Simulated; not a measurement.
**K2Tl2SO: complex band structure**

Wanted: the relaxed cell of K2Tl2SO, its band edges and its decay constants. It is built by putting S for part of the O in the KTlO structure of space group C2/m, with the volume rescaled by atomic radii. The parent structure comes from the Materials Project.

Program: an electronic-structure code. Level of theory: r2SCAN DFT, plane waves, PAW files, in the first sound run; inputs show where later runs differ. Results are calculated unless marked as measured.

Most raw output is cut from this account.

The structure was built from a prototype and need not be the compound's stable phase.

## Step 1: Set-up

The structure is monoclinic, space group Cm (No. 8). Conventional cell: a = 13.224 Å, b = 3.700 Å, c = 6.385 Å, α = 90.00°, β = 106.93°, γ = 90.00°. Nearest to K lie 2 O at 2.72 Å and 1 S at 2.77 Å. Nearest to K lie 2 S at 2.72 Å and 1 O at 2.77 Å. Nearest to Tl lie 1 O at 2.39 Å and 2 S at 2.48 Å. Tl has 1 S at 2.39 Å and 2 O at 2.48 Å nearest. Nearest to O lie 3 Tl at 2.39 to 2.48 Å and 3 K at 2.72 to 2.77 Å. Nearest to S lie 3 Tl at 2.39 to 2.48 Å and 3 K at 2.72 to 2.77 Å. It derives from KTlO. S for part of the O in the KTlO structure of space group C2/m. Farther neighbours and most contacts between anions are not listed.

## Step 2: Relaxing the new crystal

The substituted atoms don't fit the parent's cell, so cell and atoms relax together. A small smearing keeps the run stable in case the gap closes on the way.

input.yaml reads:

```yaml
crystal:
  lattice:
    - [6.6121106413, -1.8502211313, 0.0]
    - [6.6121106413, 1.8502211313, 0.0]
    - [-1.8591344739, 0.0, 6.1084970309]
  atoms:
    - { symbol: K, position: [0.87030256, 0.87030256, 0.65264148] }
    - { symbol: K, position: [0.12969744, 0.12969744, 0.34735852] }
    - { symbol: Tl, position: [0.36261797, 0.36261797, 0.15210824] }
    - { symbol: Tl, position: [0.63738203, 0.63738203, 0.84789176] }
    - { symbol: O, position: [0.2500569, 0.2500569, 0.78318625] }
    - { symbol: S, position: [0.7499431, 0.7499431, 0.21681375] }
kpoints:
  mp_grid: { grid: [6, 6, 4] }
scf:
  occupations: { method: gaussian, width: 0.03 }
hamiltonian:
  xc: r2scan
output:
  forces: true
  stress: true
relax:
  f_tol: 0.02
  max_steps: 60
  cell: {}
```

Launch:

```sh
$ dft run input.yaml --threads 2 --pin off --max-ram 4096MiB --backend cpu --events-out ev --progress --plain --runs-dir out
```

Wall time 14 min (2 threads of Arm Neoverse N1, shared host); peak memory 1.2 GiB; 13 min of CPU time.

Step by step:

```
step  energy less that of the first step (eV)  largest force component (eV/Å)  pressure (GPa)  volume (Å³)
   1                                   0.0000                          3.0549            9.30       149.46
   2                                  -1.2235                          0.6668            2.22       157.16
   3                                  -1.4862                          0.4692            0.91       171.30
   4                                  -1.5430                          0.1363            0.23       170.88
   5                                  -1.5501                          0.1521            0.10       168.21
   6                                  -1.5629                          0.0222           -0.02       170.01
   7                                  -1.5633                          0.0080            0.00       169.85
  8*                                  -1.5667                          0.0077            0.02       169.85
```

Relaxation steps marked * repeat the geometry before them on a plane-wave basis chosen anew for their cell, so energy and pressure can jump there.

The run keeps the 2 symmetry operations that it works with, so distortions that break them were not tested.

```
     cell as run  before   after   change
           a (Å)   6.866   6.921   +0.8 %
           b (Å)   6.866   6.921   +0.8 %
           c (Å)   6.385   7.009   +9.8 %
           α (°)  106.28  109.80   +3.3 %
           β (°)  106.28  109.80   +3.3 %
           γ (°)   31.27   32.73   +4.7 %
volume (Å³/atom)   24.91   28.31  +13.6 %
```

The atoms that moved most (Å, as changes of fractional coordinates times the final cell):

```
atom      dx     dy      dz  length
 Tl3   0.218  0.000  -0.262   0.341
  K1  -0.085  0.000   0.283   0.296
  K2  -0.194  0.000   0.193   0.273
 Tl4   0.052  0.000  -0.233   0.238
  S6   0.057  0.000   0.065   0.086
  O5  -0.048  0.000  -0.045   0.066
```

Numbers from this step:

```yaml
free_energy: -27479.6014 eV
fermi_energy: 5.910 eV
pressure: 0.01596 GPa
```

The largest force component on a free atom ends at 0.0077 eV/Å.

## Step 3: Band edges

The energy window and the wavevectors of the next steps follow from the band edges, so these are searched first, off the mesh as well.

input.yaml reads:

```yaml
crystal:
  lattice:
    - [6.6330399216, -1.9502881815, -0.3176565982]
    - [6.6330399216, 1.9502881815, -0.3176565982]
    - [-2.1584813603, 0.0, 6.6682968781]
  atoms:
    - { symbol: K, position: [0.8707911811, 0.8707911811, 0.6951407135] }
    - { symbol: K, position: [0.1196377878, 0.1196377878, 0.3752810666] }
    - { symbol: Tl, position: [0.3727958365, 0.3727958365, 0.1137260536] }
    - { symbol: Tl, position: [0.6355618413, 0.6355618413, 0.8128397463] }
    - { symbol: O, position: [0.2452807567, 0.2452807567, 0.7759185837] }
    - { symbol: S, position: [0.7559325966, 0.7559325966, 0.2270938364] }
kpoints:
  mp_grid: { grid: [6, 6, 4] }
  band_path: { path: [VBM, CBM], npoints: 30 }
scf:
  occupations: { method: fixed }
hamiltonian:
  xc: r2scan
output:
  eigenvalues: true
  write_potential: true
  write_density: true
  volumetric_format: npy
```

Wall time 7.9 min (2 threads); peak memory 1 GiB; 8.8 min of CPU time.

This step gave:

- Fermi energy: 4.982 eV
- gap on the k-mesh: 1.857 eV
- gap on path: 1.801 eV, by band count; negative where bands overlap
- direct gap on path: 1.849 eV
- edge places on path: 0, 0.7107 1/A along the path

The electronic bands at the labelled points (eV, zero at the Fermi level (highest filled level under fixed occupations); v1 is the highest filled band, c1 the lowest empty one):

```
  point     v4     v3     v2     v1    c1    c2    c3    c4
    VBM  -1.51  -1.10  -0.98   0.01  2.91  3.70  3.86  4.41
halfway  -1.28  -0.94  -0.75  -0.07  2.53  3.32  4.21  4.76
    CBM  -1.07  -0.76  -0.44  -0.04  1.81  3.14  3.99  5.23
```

The searched edges give 1.80 eV, under the 1.86 eV of the mesh, which misses an edge.

## Step 4: Decaying states in the gap, plane (100), k-mesh 6×4×6

This step: r2SCAN DFT, plane waves, PAW files; complex bands by layer matching along the plane's normal.

The same crystal is laid in a cell whose first two vectors span the (100) plane (indices of the standard conventional cell, whose axes can be ordered otherwise than in the bulk input). At fixed energy and wavevector in the plane the solver finds all kz, real and complex. A few wavevectors are listed, (0, 0), (0, 0.276) and (-0.2812, 0) in units of the plane's reciprocal vectors; the slowest state needn't be among them.

input.yaml reads:

```yaml
crystal:
  lattice:
    - [3.900576363, 0.0, 0.0]
    - [0.0, 7.008938938, 0.0]
    - [1.950288182, 2.344937184, 6.212841051]
  atoms:
    - { symbol: K, position: [0.8707911811, 0.6951407135, 0.2584176378] }
    - { symbol: K, position: [0.1196377878, 0.3752810666, 0.7607244244] }
    - { symbol: Tl, position: [0.3727958365, 0.1137260536, 0.254408327] }
    - { symbol: Tl, position: [0.6355618413, 0.8128397463, 0.7288763174] }
    - { symbol: O, position: [0.2452807567, 0.7759185837, 0.5094384866] }
    - { symbol: S, position: [0.7559325966, 0.2270938364, 0.4881348068] }
kpoints:
  mp_grid: { grid: [6, 4, 6] }
scf:
  occupations: { method: fixed }
hamiltonian:
  xc: r2scan
output:
  eigenvalues: true
  transmission:
    leads: [[0, 0]]
    kpoints: [[0.0, 0.0], [0.0, 0.276], [-0.2812, 0.0]]
    e_range: [-1.0, 2.8]
    de: 0.06
```

Wall time 4.5 min (2 threads); peak memory 1.3 GiB.

This step gave:

* level to which the leads are filled: 0.9285 eV from the Fermi level
* decay constant at the filling level, zone centre: 0.2991 Å⁻¹
* decay constant at the filling level, slowest listed point: 0.228 Å⁻¹

K parallel (0, 0); values up to 1.5 1/Å, a degenerate pair printed once or twice; energies at which all values exceed this have no row. Table of Im kz of the slowest decaying states by energy, zero at the highest filled level on the SCF mesh:

```
energy (eV)  decay 1 (Å⁻¹)  decay 2 (Å⁻¹)  decay 3 (Å⁻¹)  decay 4 (Å⁻¹)
      -1.00          0.322          0.472          0.735           1.03
      -0.82         0.0474          0.385          0.782          0.858
      -0.70          0.124          0.434          0.646          0.699
      -0.52          0.166          0.362          0.525          0.659
      -0.40          0.180          0.311          0.499          0.526
      -0.22          0.185          0.192          0.474          0.809
      -0.10          0.170          0.460          0.841           1.03
       0.02          0.104          0.448          0.862           1.04
       0.08          0.171          0.441          0.870           1.05
       0.20          0.226          0.428          0.883           1.05
       0.38          0.266          0.409          0.895           1.06
       0.50          0.282          0.397          0.901           1.06
       0.68          0.295          0.380          0.907           1.07
       0.80          0.299          0.370          0.909           1.07
       0.98          0.298          0.356          0.911           1.07
       1.10          0.294          0.348          0.911           1.07
       1.28          0.282          0.336          0.909           1.04
       1.40          0.270          0.327          0.907           1.02
       1.58          0.247          0.314          0.903          0.988
       1.70          0.227          0.304          0.900          0.968
       1.88          0.184          0.289          0.894          0.940
       2.00          0.136          0.277          0.890          0.921
       2.18          0.152          0.259          0.882          0.893
       2.30          0.161          0.247          0.874          0.877
       2.48          0.143          0.230          0.846          0.868
       2.60          0.114          0.219          0.827          0.861
       2.78          0.201          0.798          0.850          0.947
```

K parallel (0, 0.276); values up to 1.5 1/Å, a degenerate pair printed once or twice; energies at which all values exceed this have no row. The Im kz of the slowest decaying states by energy, zero at the highest filled level on the SCF mesh:

```
energy (eV)  decay 1 (Å⁻¹)  decay 2 (Å⁻¹)  decay 3 (Å⁻¹)  decay 4 (Å⁻¹)
      -1.00          0.147          0.294          0.320          0.733
      -0.82          0.331          0.432          0.771          0.824
      -0.64          0.107          0.311          0.510          0.727
      -0.46          0.170          0.253          0.325          0.543
      -0.22          0.193          0.563          0.762          0.819
      -0.04          0.155          0.566          0.818          0.865
       0.02          0.131          0.149          0.566          0.829
       0.14          0.178          0.234          0.563          0.846
       0.32          0.208          0.289          0.556          0.860
       0.50          0.223          0.320          0.546          0.868
       0.68          0.230          0.339          0.534          0.872
       0.92          0.228          0.352          0.516          0.872
       1.10          0.219          0.355          0.500          0.871
       1.28          0.203          0.355          0.483          0.868
       1.46          0.176          0.350          0.465          0.864
       1.64          0.131          0.344          0.445          0.859
       1.82          0.335          0.425          0.853          0.970
       2.00          0.325          0.403          0.847          0.948
       2.24          0.312          0.370          0.837          0.916
       2.42          0.301          0.341          0.828          0.889
       2.60          0.288          0.306          0.819          0.862
       2.78          0.261          0.271          0.808          0.833
```

K parallel (-0.2812, 0); values up to 1.5 1/Å, a degenerate pair printed once or twice; energies at which all values exceed this have no row. Table of Im kz of the slowest decaying states by energy, zero at the highest filled level on the SCF mesh:

```
energy (eV)  decay 1 (Å⁻¹)  decay 2 (Å⁻¹)  decay 3 (Å⁻¹)  decay 4 (Å⁻¹)
      -1.00          0.139          0.300          0.703          0.830
      -0.82          0.478          0.540          0.870           1.06
      -0.64          0.449          0.575          0.882           1.06
      -0.46          0.146          0.433          0.586          0.886
      -0.22          0.134          0.415          0.581          0.886
      -0.04          0.407          0.560          0.884           1.06
       0.02          0.110          0.407          0.499          0.590
       0.14          0.399          0.408          0.620          0.881
       0.32          0.413          0.450          0.636          0.876
       0.50          0.418          0.478          0.640          0.870
       0.68          0.422          0.495          0.635          0.863
       0.92          0.423          0.508          0.619          0.851
       1.10          0.421          0.513          0.601          0.841
       1.28          0.417          0.515          0.580          0.831
       1.46          0.408          0.513          0.556          0.822
       1.64          0.396          0.508          0.528          0.812
       1.82          0.380          0.497          0.500          0.803
       2.00          0.359          0.462          0.489          0.794
       2.24          0.320          0.408          0.471          0.782
       2.42          0.279          0.358          0.453          0.773
       2.60          0.219          0.295          0.433          0.763
       2.78          0.102          0.203          0.409          0.753
```

At the listed wavevectors the last open channel is at -0.04 eV and the next at +1.82 eV on the grid. At +0.92 eV, the grid energy nearest the filling level (the middle of the gap on the SCF mesh), the slowest state at the listed wavevectors decays with κ = 0.228 Å⁻¹, its amplitude falling by e over 4.4 Å. Through 1 nm of this crystal that state's transmission falls by exp(−2 × 0.228 Å⁻¹ × 10 Å) = 0.010.

## Step 5: Decay over the two-dimensional zone

The listed points could miss the slowest state, so one energy near mid-gap is solved on a mesh of 8×6.

input.yaml: that of step 4 with these lines changed.

```diff
@@ -20,6 +20,2 @@
   eigenvalues: true
-  transmission:
-    leads: [[0, 0]]
-    kpoints: [[0.0, 0.0], [0.0, 0.276], [-0.2812, 0.0]]
-    e_range: [-1.0, 2.8]
-    de: 0.06
+  transmission: { leads: [[0, 0]], kmesh: [8, 6], e_range: [0.9, 0.91], de: 0.05 }
```

Run time: 3.1 min. Hardware: 2 threads; peak memory 1.4 GiB; 5.7 min of CPU time.

This step gave:

```
least decay constant on the mesh : 0.2353 Å⁻¹
```

Slowest decay constant (1/Å; 0 where a channel is open) over k1 and k2. At 0.9000 eV from the Fermi level.

Ten even steps from '0' (0.235) to '9' (0.469):
```
86720276
98720278
88742478
98720278
86720276
76953596
```
Columns: k1 (b1) from -0.5 to 0.375; rows upwards: k2 (b2) from -0.5 to 0.333.

The least value on the mesh is 0.235 Å⁻¹ at +0.90 eV. At that energy the listed points give about 0.228 Å⁻¹ by interpolation, so the mesh holds no clearly slower state.

(Part 1 of 2 ends here.)

[Logs are printed without paths, hosts, clocks, repeated set-up lines and the standing remarks that a program may print on its own settings, such as how far it seeks lower states.]

[Hosts, paths, dates, database ids (printed as entryN), source tags and the programs' standing remarks are cut or masked in the printed files.]
